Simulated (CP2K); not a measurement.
# Inner-shell spectrum of methyl vinyl ketone

Wanted: line positions and strengths at the C K edge of methyl vinyl ketone.

Calculated with CP2K 2026.2; linear-response TDDFT with core-valence separation, all-electron GAPW.

Most raw output is cut from this account.

### Step 1. Set-up

Bond lengths: C1–C2 1.338 Å, C2–C3 1.491 Å, C3–C4 1.506 Å, C3–O5 1.229 Å, C1–H6 1.087 Å, C1–H7 1.085 Å, C2–H8 1.083 Å, C4–H9 1.093 Å, C4–H10 1.094 Å, C4–H11 1.093 Å. Angles: C1–C2–C3 120.8°, C1–C2–H8 121.3°, C3–C2–H8 117.9°, C2–C1–H6 121.5°, C2–C1–H7 121.0°, H6–C1–H7 117.5°, C2–C3–C4 117.0°, C2–C3–O5 121.6°, C4–C3–O5 121.4°, C3–C4–H9 109.3°, C3–C4–H10 109.1°, C3–C4–H11 111.3°, H9–C4–H10 110.0°, H9–C4–H11 109.2°.

### Step 2. Relaxing the start structure

The start structure is a rough guess, built from the bonding pattern.

run.inp reads:

```
&GLOBAL
  PROJECT mol
  RUN_TYPE GEO_OPT
  PRINT_LEVEL LOW
  PREFERRED_DIAG_LIBRARY SCALAPACK
&END GLOBAL
&MOTION
  &GEO_OPT
    OPTIMIZER BFGS
    MAX_ITER 60
    MAX_FORCE 6.0E-4
    MAX_DR 6.0E-3
    RMS_DR 3.0E-3
  &END GEO_OPT
&END MOTION
&FORCE_EVAL
  &DFT
    BASIS_SET_FILE_NAME BASIS_MOLOPT_UZH
    POTENTIAL_FILE_NAME POTENTIAL_UZH
    CHARGE 0
    &MGRID
      CUTOFF 320
      REL_CUTOFF 40
    &END MGRID
    &SCF
      EPS_SCF 1.0E-6
      MAX_SCF 60
    &END SCF
    &XC
      &XC_FUNCTIONAL PBE
      &END XC_FUNCTIONAL
    &END XC
  &END DFT
  &SUBSYS
    &CELL
      ABC 13 13 13
      PERIODIC XYZ
    &END CELL
    &TOPOLOGY
      &CENTER_COORDINATES
      &END CENTER_COORDINATES
    &END TOPOLOGY
    &COORD
      C    -2.028000    0.012600    0.284800
      C    -0.832600   -0.173900   -0.287500
      C     0.422200    0.206400    0.422200
      C     1.719100   -0.033900   -0.303900
      O     0.402100    0.676100    1.557600
      H    -2.121500    0.444500    1.278200
      H    -2.942300   -0.263800   -0.229100
      H    -0.744500   -0.605300   -1.276900
      H     2.211300   -0.913600    0.118200
      H     2.361100    0.844200   -0.190700
      H     1.552900   -0.193400   -1.372700
    &END COORD
    &KIND C
      BASIS_SET TZV2P-MOLOPT-PBE-GTH-q4
      POTENTIAL GTH-PBE-q4
    &END KIND
    &KIND O
      BASIS_SET TZV2P-MOLOPT-PBE-GTH-q6
      POTENTIAL GTH-PBE-q6
    &END KIND
    &KIND H
      BASIS_SET TZV2P-MOLOPT-PBE-GTH-q1
      POTENTIAL GTH-PBE-q1
    &END KIND
  &END SUBSYS
&END FORCE_EVAL
```

Command:

```sh
$ OMP_NUM_THREADS=2 cp2k.psmp -i run.inp -o run.out
```

The job ended after 17 min (2 threads of Arm Neoverse V1, shared host; peak memory 1.2 GiB; 30 min of CPU time).

The optimisation converged. Bond lengths (Å): C1–C2 1.340, C2–C3 1.496, C3–C4 1.513, C3–O5 1.231, C–H 1.089 to 1.101.

### Step 3. C K edge, PBEh(45%), aug-cc-pVDZ

One atom of each bonding pattern is excited: C1 (bonded to C and 2 H), C2 (bonded to 2 C and H), C3 (bonded to 2 C and O) and C4 (bonded to C and 3 H).

run.inp reads:

```
&GLOBAL
  PROJECT mol
  RUN_TYPE ENERGY
  PRINT_LEVEL LOW
  PREFERRED_DIAG_LIBRARY SCALAPACK
&END GLOBAL
&FORCE_EVAL
  &DFT
    BASIS_SET_FILE_NAME EMSL_BASIS_SETS
    POTENTIAL_FILE_NAME POTENTIAL
    AUTO_BASIS RI_XAS MEDIUM
    CHARGE 0
    &MGRID
      CUTOFF 300
      REL_CUTOFF 50
      NGRIDS 5
    &END MGRID
    &QS
      METHOD GAPW
    &END QS
    &POISSON
      PERIODIC NONE
      PSOLVER WAVELET
    &END POISSON
    &SCF
      SCF_GUESS ATOMIC
      EPS_SCF 1.0E-07
      MAX_SCF 60
    &END SCF
    &XC
      &XC_FUNCTIONAL
        &HYB_GGA_XC_PBEH
          _BETA 0.45
        &END HYB_GGA_XC_PBEH
      &END XC_FUNCTIONAL
      &HF
        FRACTION 0.45
        &MEMORY
          MAX_MEMORY 3600
        &END MEMORY
      &END HF
    &END XC
    &XAS_TDP
      &DONOR_STATES
        DEFINE_EXCITED BY_INDEX
        ATOM_LIST 1 2 3 4
        STATE_TYPES 1s 1s 1s 1s
        N_SEARCH 5
        LOCALIZE
      &END DONOR_STATES
      TAMM_DANCOFF T
      N_EXCITED 30
      GRID C 150 200
      &KERNEL
        RI_REGION 3
        &XC_FUNCTIONAL
          &HYB_GGA_XC_PBEH
            _BETA 0.45
          &END HYB_GGA_XC_PBEH
        &END XC_FUNCTIONAL
        &EXACT_EXCHANGE
          FRACTION 0.45
        &END EXACT_EXCHANGE
      &END KERNEL
    &END XAS_TDP
    &LOCALIZE
    &END LOCALIZE
  &END DFT
  &SUBSYS
    &CELL
      ABC 14 14 14
      PERIODIC NONE
    &END CELL
    &TOPOLOGY
      &CENTER_COORDINATES
      &END CENTER_COORDINATES
    &END TOPOLOGY
    &COORD
      C    -2.022864   -0.076042    0.358002
      C    -0.835237   -0.178824   -0.252942
      C     0.430857    0.248108    0.419198
      C     1.710401    0.024208   -0.357168
      O     0.432767    0.750480    1.542965
      H    -2.077602    0.330871    1.369132
      H    -2.947353   -0.389775   -0.125515
      H    -0.757783   -0.587440   -1.263113
      H     1.833841   -1.047351   -0.578767
      H     2.569842    0.384785    0.216232
      H     1.663131    0.540981   -1.328026
    &END COORD
    &KIND C
      BASIS_SET aug-cc-pVDZ
      POTENTIAL ALL
    &END KIND
    &KIND O
      BASIS_SET aug-cc-pVDZ
      POTENTIAL ALL
    &END KIND
    &KIND H
      BASIS_SET aug-cc-pVDZ
      POTENTIAL ALL
    &END KIND
  &END SUBSYS
&END FORCE_EVAL
```

Elapsed: 95 s, on 2 threads; peak memory 1.9 GiB.

169 basis functions. The leading line of an atom is its first one with 35 % of the strongest within 2.5 eV of its lowest line over the strength cut. The first lines with a strength over 0.0015, states within 0.01 eV together:

| atom | energy (eV) | states | strength, one atom |
| --- | --- | --- | --- |
| C1 (bonded to C and 2 H) | 280.12 | 1 | 0.0531 |
|  | 284.57 | 1 | 0.0083 |
|  | 285.32 | 1 | 0.0104 |
|  | 285.58 | 1 | 0.0055 |
|  | 285.68 | 1 | 0.0040 |
|  | 286.14 | 1 | 0.0018 |
|  | 286.43 | 1 | 0.0028 |
| C2 (bonded to 2 C and H) | 280.60 | 1 | 0.0338 |
|  | 284.21 | 1 | 0.0209 |
|  | 284.31 | 1 | 0.0124 |
|  | 285.42 | 1 | 0.0045 |
|  | 285.44 | 1 | 0.0017 |
|  | 285.72 | 1 | 0.0033 |
|  | 286.60 | 1 | 0.0029 |
| C3 (bonded to 2 C and O) | 281.72 | 1 | 0.0624 |
|  | 286.60 | 1 | 0.0119 |
|  | 288.37 | 1 | 0.0045 |
|  | 288.48 | 1 | 0.0029 |
|  | 289.30 | 1 | 0.0036 |
|  | 289.34 | 1 | 0.0040 |
|  | 289.96 | 1 | 0.0019 |
| C4 (bonded to C and 3 H) | 283.88 | 1 | 0.0072 |
|  | 284.39 | 1 | 0.0219 |
|  | 284.86 | 1 | 0.0175 |
|  | 285.35 | 1 | 0.0053 |
|  | 285.62 | 1 | 0.0026 |
|  | 285.74 | 1 | 0.0026 |
|  | 286.45 | 1 | 0.0038 |

On this uncorrected scale the thresholds (GW2X ionisation energy less its shift, from the run below) lie at C1 286.6, C2 286.4, C3 288.6 and C4 286.1 eV; lines above them are discretised continuum.

Broadened with Gaussians of full width 0.5 eV, alike atoms added (oscillator strength per eV; rows of zeros left out):

| E (eV) | sum | C1 | C2 | C3 |
| --- | --- | --- | --- | --- |
| 279.50 | 0.001 | 0.001 | 0.000 | 0.000 |
| 279.75 | 0.022 | 0.022 | 0.000 | 0.000 |
| 280.00 | 0.086 | 0.085 | 0.001 | 0.000 |
| 280.25 | 0.099 | 0.083 | 0.016 | 0.000 |
| 280.50 | 0.077 | 0.021 | 0.056 | 0.000 |
| 280.75 | 0.051 | 0.001 | 0.050 | 0.000 |
| 281.00 | 0.012 | 0.000 | 0.011 | 0.000 |
| 281.25 | 0.011 | 0.000 | 0.001 | 0.010 |
| 281.50 | 0.069 | 0.000 | 0.000 | 0.069 |
| 281.75 | 0.115 | 0.000 | 0.000 | 0.115 |
| 282.00 | 0.049 | 0.000 | 0.000 | 0.049 |
| 282.25 | 0.006 | 0.000 | 0.000 | 0.005 |
| 283.50 | 0.003 | 0.000 | 0.000 | 0.000 |
| 283.75 | 0.016 | 0.000 | 0.005 | 0.000 |
| 284.00 | 0.052 | 0.000 | 0.033 | 0.000 |
| 284.25 | 0.102 | 0.005 | 0.061 | 0.000 |
| 284.50 | 0.090 | 0.015 | 0.031 | 0.000 |
| 284.75 | 0.055 | 0.012 | 0.004 | 0.000 |
| 285.00 | 0.040 | 0.009 | 0.002 | 0.000 |
| 285.25 | 0.048 | 0.023 | 0.009 | 0.000 |
| 285.50 | 0.058 | 0.028 | 0.014 | 0.000 |
| 285.75 | 0.039 | 0.018 | 0.010 | 0.000 |
| 286.00 | 0.016 | 0.008 | 0.003 | 0.000 |
| 286.25 | 0.027 | 0.007 | 0.003 | 0.006 |
| 286.50 | 0.063 | 0.010 | 0.011 | 0.020 |
| 286.75 | 0.073 | 0.019 | 0.017 | 0.018 |
| 287.00 | 0.071 | 0.027 | 0.012 | 0.004 |
| 287.25 | 0.081 | 0.020 | 0.009 | 0.001 |
| 287.50 | 0.075 | 0.009 | 0.009 | 0.002 |
| 287.75 | 0.051 | 0.011 | 0.011 | 0.003 |
| 288.00 | 0.054 | 0.015 | 0.022 | 0.005 |
| 288.25 | 0.056 | 0.012 | 0.018 | 0.011 |
| 288.50 | 0.055 | 0.006 | 0.005 | 0.013 |
| 288.75 | 0.037 | 0.005 | 0.003 | 0.007 |
| 289.00 | 0.033 | 0.013 | 0.007 | 0.007 |
| 289.25 | 0.042 | 0.013 | 0.011 | 0.015 |
| 289.50 | 0.036 | 0.007 | 0.015 | 0.012 |
| 289.75 | 0.035 | 0.004 | 0.019 | 0.010 |
| 290.00 | 0.045 | 0.002 | 0.011 | 0.027 |
| 290.25 | 0.059 | 0.001 | 0.006 | 0.040 |
| 290.50 | 0.037 | 0.001 | 0.009 | 0.021 |
| 290.75 | 0.020 | 0.001 | 0.009 | 0.009 |
| 291.00 | 0.039 | 0.001 | 0.014 | 0.021 |
| 291.25 | 0.068 | 0.003 | 0.023 | 0.038 |

### Step 4. GW2X correction, C K edge

Changed: GW2X switched on. The orbitals of the earlier run with this functional and basis are copied in, so most of the SCF is skipped.

run.inp: that of step 3 with these lines changed.

```diff
@@ -25,3 +25,3 @@
     &SCF
-      SCF_GUESS ATOMIC
+      SCF_GUESS RESTART
       EPS_SCF 1.0E-07
@@ -64,2 +64,4 @@
       &END KERNEL
+      &GW2X
+      &END GW2X
     &END XAS_TDP
```

The job ended after 34 s (2 threads; peak memory 2 GiB).

The closing ENERGY line (-229.822 Ha) differs from the SCF total energy (-231.008 Ha); it is printed after the GW2X step and isn't used here.

Against PBEh(45%) in aug-cc-pVDZ, the leading lines move by +6.19 eV (C1, to 286.31), +6.02 eV (C2, to 286.62), +6.52 eV (C3, to 288.24) and +6.44 eV (C4, to 290.83).

| atom | GW2X shift (eV) | core ionisation energy (eV) | leading line (eV) | term value (eV) |
| --- | --- | --- | --- | --- |
| C1 | 6.19 | 292.77 | 286.31 | 6.46 |
| C2 | 6.01 | 292.42 | 286.62 | 5.80 |
| C3 | 6.52 | 295.12 | 288.24 | 6.88 |
| C4 | 6.44 | 292.53 | 290.83 | 1.70 |

### Step 5. Another basis, C K edge

Changed: basis from aug-cc-pVDZ to 6-31G*.

run.inp: that of step 3 with these lines changed.

```diff
@@ -91,3 +91,3 @@
     &KIND C
-      BASIS_SET aug-cc-pVDZ
+      BASIS_SET 6-31G*
       POTENTIAL ALL
@@ -95,3 +95,3 @@
     &KIND O
-      BASIS_SET aug-cc-pVDZ
+      BASIS_SET 6-31G*
       POTENTIAL ALL
@@ -99,3 +99,3 @@
     &KIND H
-      BASIS_SET aug-cc-pVDZ
+      BASIS_SET 6-31G*
       POTENTIAL ALL
```

Wall time 48 s (2 threads); peak memory 1.5 GiB.

Against PBEh(45%) in aug-cc-pVDZ, the leading lines move by -0.03 eV (C1, to 280.09), +0.04 eV (C2, to 280.64) and +0.05 eV (C3, to 281.77). For C4 the rule picks another line of the list in the two runs, so no shift is given. The next line of C1 over the strength cut lies 5.84 eV higher, against 4.45.

| atom | energy (eV) | states | strength, one atom |
| --- | --- | --- | --- |
| C1 (bonded to C and 2 H) | 280.09 | 1 | 0.0525 |
|  | 285.93 | 1 | 0.0263 |
|  | 286.00 | 1 | 0.0063 |
|  | 286.66 | 1 | 0.0231 |
| C2 (bonded to 2 C and H) | 280.64 | 1 | 0.0336 |
|  | 284.33 | 1 | 0.0219 |
|  | 285.57 | 1 | 0.0318 |
|  | 287.85 | 1 | 0.0129 |
| C3 (bonded to 2 C and O) | 281.77 | 1 | 0.0620 |
|  | 286.86 | 1 | 0.0125 |
|  | 289.24 | 1 | 0.0072 |
|  | 289.92 | 1 | 0.0108 |
| C4 (bonded to C and 3 H) | 284.93 | 1 | 0.0262 |
|  | 285.27 | 1 | 0.0241 |
|  | 285.79 | 1 | 0.0377 |
|  | 287.11 | 1 | 0.0257 |

### Step 6. The C K edge level by level

| level | exact exchange (%) | C1 (eV) | C2 (eV) | C3 (eV) | C4 (eV) |
| --- | --- | --- | --- | --- | --- |
| PBEh(45%) | 45 | 280.12 | 280.60 | 281.72 | 284.39* |
| PBEh(45%) + GW2X | 45 | 286.31 | 286.62 | 288.24 | 290.83* |

Leading lines; a star marks one with a weaker line over the strength cut below it.

### Step 7. What came out

| Property | Result |
| --- | --- |
| C 1s ionisation energy, PBEh(45%) + GW2X | C1 292.77, C2 292.42, C3 295.12 and C4 292.53 eV |
| C K edge, leading lines, PBEh(45%) + GW2X | C1 286.31 eV, C2 286.62 eV, C3 288.24 eV and C4 290.83 eV |

At PBEh(45%) + GW2X the leading lines run from C1 (bonded to C and 2 H) to C4 (bonded to C and 3 H) over 4.52 eV. Not shown: BHandHLYP + GW2X at the C K edge and BHandHLYP at the C K edge, which gave a spurious low root or one that runs against the share of exact exchange. Lines are vertical, at one geometry, with no vibrational structure. GW2X ionisation energies and lines can be off by 1 to 2 eV either way, and a good line position may hide errors that cancel. These values hold no scalar relativity, about 0.1 eV for C 1s. Rydberg lines, and the discretised continuum above threshold, depend on the basis and the box.

[Logs are printed without paths, hosts, clocks, repeated set-up lines and the standing remarks that a program may print on its own settings, such as how far it seeks lower states.]

[Hosts, paths, dates, database ids (printed as entryN), source tags and the programs' standing remarks are cut or masked in the printed files.]
